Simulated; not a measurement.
# Bands by layer and vacuum level of the (110) face of zinc-blende AlP (30-atom slab), part 3 of 3

How far below the vacuum do the levels of the (110) face of zinc-blende AlP (30-atom slab) lie, and where along the normal do they sit?

DFT, PBEsol, plane-wave PAW, scalar-relativistic; PAW set soft_1.

So far, gap on the k-mesh (eV): step 2 (relaxing the atoms) 1.08.

## 3. Layer-resolved bands, DOS and potential (continued)

This run's widths, added to any smearing of the DOS itself: Gaussian 0.6 eV, Lorentzian 0.2 eV plus 0.08 an eV of depth. The intensity by binding energy, zero at the valence-band maximum; values in % of the maximum within 13 eV:

| binding energy (eV) | 21.2 eV | 40.8 eV | 1486.7 eV | 8047.8 eV | 9251.7 eV |
| --- | --- | --- | --- | --- | --- |
| -1.0 | 3.36 | 3.61 | 2.57 | 1.19 | 1.13 |
| -0.5 | 7.93 | 8.45 | 5.34 | 2.07 | 1.95 |
| 0.0 | 36.7 | 40.1 | 21.9 | 7.11 | 6.58 |
| 0.5 | 81.8 | 88.3 | 49.1 | 15.6 | 14.4 |
| 1.0 | 97.6 | 98.5 | 61.1 | 19.6 | 18.0 |
| 1.5 | 96.8 | 95.1 | 64.0 | 22.0 | 20.5 |
| 2.0 | 82.9 | 79.3 | 59.1 | 22.6 | 21.2 |
| 2.5 | 68.1 | 66.9 | 52.7 | 22.9 | 21.8 |
| 3.0 | 55.0 | 55.6 | 46.1 | 22.2 | 21.3 |
| 3.5 | 40.7 | 43.2 | 38.7 | 21.4 | 20.7 |
| 4.0 | 36.7 | 41.3 | 39.6 | 24.7 | 24.1 |
| 4.5 | 47.0 | 51.3 | 52.6 | 33.5 | 32.7 |
| 5.0 | 48.1 | 48.6 | 54.9 | 35.0 | 34.2 |
| 5.5 | 24.9 | 24.7 | 29.3 | 19.0 | 18.5 |
| 6.0 | 9.37 | 10.4 | 12.6 | 8.80 | 8.65 |
| 6.5 | 4.74 | 6.41 | 8.46 | 6.68 | 6.61 |
| 7.0 | 3.38 | 5.90 | 8.53 | 7.41 | 7.36 |
| 7.5 | 3.12 | 7.27 | 11.2 | 10.3 | 10.3 |
| 8.0 | 3.86 | 11.9 | 18.6 | 17.6 | 17.6 |
| 8.5 | 6.64 | 24.9 | 38.8 | 37.3 | 37.2 |
| 9.0 | 11.9 | 45.3 | 76.4 | 74.9 | 74.8 |
| 9.5 | 15.1 | 52.3 | 99.7 | 99.6 | 99.6 |
| 10.0 | 13.4 | 42.4 | 86.5 | 86.9 | 86.9 |
| 10.5 | 9.76 | 29.1 | 60.8 | 61.0 | 61.0 |
| 11.0 | 6.16 | 18.2 | 38.8 | 38.9 | 38.9 |
| 11.5 | - | 10.3 | 22.1 | 22.1 | 22.1 |
| 12.0 | - | 5.71 | 12.0 | 12.0 | 12.0 |
| 12.5 | - | 3.55 | 7.17 | 7.11 | 7.11 |
| 13.0 | - | 2.47 | 4.83 | 4.75 | 4.75 |

Maxima picked by a test of local sharpness, so broad peaks and shoulders can be missing; peaks within 0.45 eV of a curve's cut are left out. Valence peaks, by row:

| photon energy (eV) | binding energy (eV) | height (% of the maximum within 13 eV) | main shell | its share (%) |
| --- | --- | --- | --- | --- |
| 21.2 | 9.555 | 15.17 | P 3s | 44.94 |
| 21.2 | 4.805 | 51.37 | P 3p | 79.66 |
| 21.2 | 1.255 | 100 | P 3p | 91.62 |
| 40.8 | 9.405 | 52.72 | P 3s | 70.78 |
| 40.8 | 4.705 | 53.87 | P 3p | 57.53 |
| 40.8 | 1.205 | 100 | P 3p | 79.19 |
| 1487 | 9.555 | 100 | P 3s | 89.35 |
| 1487 | 4.805 | 58.14 | P 3p | 41.5 |
| 1487 | 1.355 | 64.51 | P 3p | 79.67 |
| 8048 | 9.555 | 100 | P 3s | 93.01 |
| 8048 | 4.805 | 37.06 | Al 3s | 56.04 |
| 9252 | 9.555 | 100 | P 3s | 93.16 |
| 9252 | 4.805 | 36.17 | Al 3s | 56.92 |

The planar mean, electrostatic potential oscillates, so the rows of the table below give means over windows of 2.01 Å about each position, cut where the curve ends. Its maxima inside the range that stand out by 2 % of the span (Å: eV): 7.8: -0.612, 10.0: 0.649, 11.9: 0.350, 13.9: 0.465, 15.8: 0.382, 17.8: 0.396, 19.7: 0.376, 21.7: 0.376, 23.5: 0.396, 25.6: 0.382, 27.4: 0.465, 29.4: 0.350, 31.3: 0.649, 33.6: -0.612. Its first 14 minima: 7.0: -3.82, 9.0: -4.64, 10.9: -4.24, 12.9: -4.25, 14.8: -4.23, 16.8: -4.26, 18.8: -4.25, 20.7: -4.26, 22.5: -4.25, 24.5: -4.26, 26.6: -4.23, 28.4: -4.25, 30.4: -4.24, 32.3: -4.64.

From the valence-band maximum. Table of planar mean, electrostatic potential by z; means over each step:

| z (Å) | planar mean, electrostatic potential (eV) |
| --- | --- |
| 1.00 | 5.71 |
| 3.01 | 5.71 |
| 5.02 | 5.38 |
| 7.03 | -1.12 |
| 9.04 | -2.82 |
| 11.05 | -2.20 |
| 13.06 | -2.27 |
| 15.07 | -2.27 |
| 17.08 | -2.32 |
| 19.09 | -2.35 |
| 21.10 | -2.37 |
| 23.11 | -2.39 |
| 25.12 | -2.39 |
| 27.13 | -2.41 |
| 29.14 | -2.37 |
| 31.15 | -2.41 |
| 33.16 | -2.66 |
| 35.17 | 1.77 |
| 37.18 | 5.68 |
| 39.20 | 5.71 |

Shapes are the site's partial DOS without matrix elements, which overweights lines from ligand s bands. The intensity by emission energy less the core level's binding energy, zero at the valence-band maximum; read off at these points; 7 of 10 lines; values in % of the unpolarised maximum:

| emission energy less the core level's binding energy (eV) | P K-beta | P K-beta, E along x | P K-beta, E along y | P K-beta, E along z | P L2,3 | Al K-beta | Al K-beta, E along x |
| --- | --- | --- | --- | --- | --- | --- | --- |
| -13.00 | 0.614 | 0.619 | 0.611 | 0.612 | 3.70 | 3.51 | 3.61 |
| -12.50 | 0.732 | 0.737 | 0.727 | 0.733 | 5.67 | 5.03 | 5.17 |
| -12.00 | 0.918 | 0.921 | 0.909 | 0.924 | 9.97 | 7.88 | 8.08 |
| -11.50 | 1.22 | 1.22 | 1.21 | 1.24 | 19.3 | 13.4 | 13.7 |
| -11.00 | 1.67 | 1.66 | 1.64 | 1.70 | 35.3 | 22.7 | 23.3 |
| -10.50 | 2.17 | 2.16 | 2.14 | 2.22 | 58.2 | 35.6 | 36.6 |
| -10.00 | 2.56 | 2.53 | 2.52 | 2.62 | 86.0 | 48.9 | 50.3 |
| -9.50 | 2.64 | 2.60 | 2.60 | 2.72 | 99.6 | 53.8 | 55.8 |
| -9.00 | 2.49 | 2.46 | 2.44 | 2.57 | 74.8 | 42.8 | 45.3 |
| -8.50 | 2.43 | 2.44 | 2.39 | 2.45 | 36.2 | 25.3 | 27.4 |
| -8.00 | 2.69 | 2.74 | 2.68 | 2.64 | 15.5 | 13.9 | 15.1 |
| -7.50 | 3.36 | 3.45 | 3.39 | 3.24 | 8.05 | 8.97 | 9.56 |
| -7.00 | 4.68 | 4.85 | 4.75 | 4.45 | 5.12 | 7.27 | 7.65 |
| -6.50 | 7.49 | 7.79 | 7.65 | 7.01 | 3.78 | 7.63 | 7.99 |
| -6.00 | 14.3 | 14.9 | 14.7 | 13.2 | 3.49 | 11.1 | 11.6 |
| -5.50 | 28.6 | 29.8 | 29.5 | 26.5 | 5.15 | 19.3 | 20.0 |
| -5.00 | 43.5 | 45.5 | 44.3 | 40.6 | 9.02 | 27.7 | 27.9 |
| -4.50 | 45.0 | 47.4 | 44.8 | 42.7 | 11.1 | 29.5 | 29.1 |
| -4.00 | 41.7 | 43.7 | 41.0 | 40.4 | 10.4 | 32.3 | 31.9 |
| -3.50 | 47.5 | 48.9 | 46.9 | 46.6 | 9.31 | 47.0 | 46.9 |
| -3.00 | 60.7 | 62.2 | 60.2 | 59.8 | 8.73 | 67.7 | 67.7 |
| -2.50 | 75.4 | 77.3 | 73.9 | 75.0 | 7.96 | 85.6 | 85.2 |
| -2.00 | 90.0 | 91.2 | 88.0 | 90.7 | 6.44 | 98.2 | 97.4 |
| -1.50 | 99.3 | 99.3 | 98.0 | 101 | 5.22 | 97.6 | 97.8 |
| -1.38 | 100.0 | 99.4 | 99.0 | 101 | 4.96 | 95.0 | 95.5 |
| -1.28 | 99.8 | 98.6 | 99.2 | 101 | 4.75 | 91.9 | 92.7 |
| -1.00 | 95.6 | 92.3 | 96.4 | 98.1 | 4.31 | 79.5 | 81.7 |
| -0.50 | 74.4 | 66.7 | 76.9 | 79.4 | 3.95 | 49.1 | 53.9 |
| 0.00 | 41.2 | 35.0 | 43.1 | 45.5 | 2.04 | 22.5 | 25.8 |
| 0.50 | 16.8 | 14.8 | 17.5 | 18.3 | 0.622 | 9.18 | 10.2 |
| 1.00 | 7.85 | 7.20 | 8.04 | 8.31 | 0.397 | 4.87 | 5.19 |

Sums over each group's atoms; left-over states aren't shared out by site. Site centres, by row:

| group | element | shell | occupied states | centre of occupied part (eV) | centre up to the window's top (eV) |
| --- | --- | --- | --- | --- | --- |
| layer 1 | Al | 3s | 0.9058 | -5.438 | -2.051 |
| layer 1 | Al | 3p | 1.556 | -4.361 | -0.7333 |
| layer 1 | P | 3s | 1.479 | -7.943 | -6.651 |
| layer 1 | P | 3p | 3.904 | -1.821 | -0.9987 |
| layer 2 | Al | 3s | 0.8299 | -5.96 | -2.359 |
| layer 2 | Al | 3p | 1.789 | -4.611 | -1.901 |
| layer 2 | P | 3s | 1.342 | -9.044 | -6.953 |
| layer 2 | P | 3p | 4.013 | -2.611 | -2.008 |
| layer 3 | Al | 3s | 0.8407 | -5.95 | -2.473 |
| layer 3 | Al | 3p | 1.766 | -4.641 | -1.874 |
| layer 3 | P | 3s | 1.347 | -8.938 | -6.681 |
| layer 3 | P | 3p | 4.009 | -2.496 | -1.897 |
| middle | Al | 3s | 0.8377 | -5.997 | -2.521 |
| middle | Al | 3p | 1.757 | -4.654 | -1.802 |
| middle | P | 3s | 1.332 | -9.057 | -6.836 |
| middle | P | 3p | 4.017 | -2.556 | -1.957 |
| other layers | Al | 3s | 9.285 | -5.925 | -2.456 |
| other layers | Al | 3p | 19.16 | -4.616 | -1.677 |
| other layers | P | 3s | 14.83 | -8.931 | -6.817 |
| other layers | P | 3p | 44.05 | -2.487 | -1.867 |

Window up to 4.5 eV. Shell moments, by row:

| element | shell | occupied states an atom | centre of occupied part (eV) | rms width of occupied part (eV) | centre up to the window's top (eV) | rms width up to the window's top (eV) |
| --- | --- | --- | --- | --- | --- | --- |
| Al | 3s | 0.8466 | -5.899 | 2.944 | -2.426 | 5.119 |
| Al | 3p | 1.735 | -4.604 | 3.581 | -1.642 | 4.788 |
| P | 3s | 1.355 | -8.875 | 2.341 | -6.807 | 5.059 |
| P | 3p | 3.999 | -2.457 | 1.716 | -1.824 | 2.458 |

Table of broadened DOS, unweighted empty DOS by E, zero at the valence-band maximum; read off at these points:

E (eV), broadened DOS, unweighted empty DOS (states/eV/cell) and a bar:
```
    -0.93        0.0 
    -0.83        0.0 
    -0.63        0.0 
    -0.53        0.0 
    -0.43        0.0 
    -0.33        0.0 
    -0.13        0.0 
    -0.03        0.0 
     0.07        0.0 
     0.27        0.0 
     0.37        0.0 
     0.47        0.0 
     0.67        0.0 
     0.77        0.1 
     0.87        0.2 
     0.97        0.3 
     1.17        0.6 #
     1.27        0.9 #
     1.37        1.2 ##
     1.57        1.9 ###
     1.67        2.4 ###
     1.77        3.0 ####
     1.97        4.6 ######
     2.07        5.5 #######
     2.17        6.3 #########
     2.27        7.1 ##########
     2.47        8.8 ############
     2.57        9.8 #############
     2.67       10.9 ###############
     2.87       13.8 ###################
     2.97       15.3 #####################
     3.07       16.9 #######################
     3.27       19.8 ###########################
     3.37       20.9 #############################
     3.47       21.7 ##############################
     3.57       22.0 ##############################
     3.77       20.9 #############################
     3.87       19.8 ###########################
```

The spectra weight each projected shell by its atomic cross section (Dirac–Hartree–Slater) and angular factor, for unpolarised light with the analyser at 45° from the beam. Broadening, on top of any smearing of the DOS itself: a Gaussian of 0.6 eV and a Lorentzian of 0.2 eV plus 0.08 times the binding energy (full widths), Fermi edge at 20 K. Each atom is damped by exp[−depth/(λ cos θ)], θ = 45° from the normal, λ from the universal curve. Curves are cut 10 eV under the photon energy, above any shell that the free atom's threshold puts out of reach, or at the lower edge of the window: 11.2 eV at 21.2 eV, 13.3 eV at 40.8 eV, 13.3 eV at 1486.7 eV, 13.3 eV at 8047.8 eV and 13.3 eV at 9251.7 eV. Dipole terms alone, which is rough above 3 keV; no background, satellites or final-state effects.

How the area divides among the shells (%):

| shell | 21.2 eV | 40.8 eV | 1486.7 eV | 8047.8 eV | 9251.7 eV |
| --- | --- | --- | --- | --- | --- |
| Al 3s | 6.2 | 9.6 | 13.9 | 17.5 | 17.6 |
| Al 3p | 7.9 | 14.6 | 3.8 | 1.1 | 1.0 |
| P 3s | 4.9 | 21.8 | 47.7 | 69.5 | 70.7 |
| P 3p | 81.0 | 54.0 | 34.6 | 11.9 | 10.7 |

Regions along c: top from 31.4 to 38.4 Å, middle from 17.6 to 23.7 Å.

The largest force component on a free atom is 0.027 eV/Å, so the atoms are at rest for these settings too.

## 4. What came out

- ionisation potential: 5.71 eV
- electron affinity (Kohn–Sham): 4.63 eV

What this shows: The valence top of the (110) face of zinc-blende AlP (30-atom slab) lies 5.71 eV below the vacuum and the lowest empty level 4.63 eV. Only the strongest levels a point were stored, too few to count surface states. At 21.2 eV the valence spectrum has its highest listed peaks within 10.8 eV at 1.3 eV (P 3p) and 4.8 eV (P 3p). At 1486.7 eV the valence spectrum has its highest listed peaks within 12.9 eV at 1.4 eV (P 3p), 4.8 eV (mixed, P 3p leading) and 9.6 eV (P 3s). The shell named is the one with most of the intensity, cross sections included, not always the one with most states there. In the main run, from 1486.7 eV towards hard X-rays the P 3s share grows by 23 points, as its cross section falls more slowly with photon energy than those of the shells it gains on. The affinity uses the Kohn–Sham gap, which is too small, so the true affinity is lower and the true ionisation potential usually higher.

Wall times of the underlying runs (PBEsol, AlP, 30 atoms, cutoff 420 eV), all on 4 threads of Intel Xeon at 2.50GHz (Skylake/Cascade Lake), shared host:

| run | k-mesh | wall time |
| --- | --- | --- |
| relaxation of atoms | 6×4×1 | 3 min |
| SCF, states at listed k-points and DOS | 8×6×1 | 5.1 min |

[Logs are printed without paths, hosts, clocks, repeated set-up lines and the standing remarks that a program may print on its own settings, such as how far it seeks lower states.]

[Hosts, paths, dates, database ids (printed as entryN), source tags and the programs' standing remarks are cut or masked in the printed files.]

[Maps of the electrostatic potential energy from the program leave out the sawtooth potential of an applied field or a dipole correction, so their vacuum need not be flat; work functions include it.]
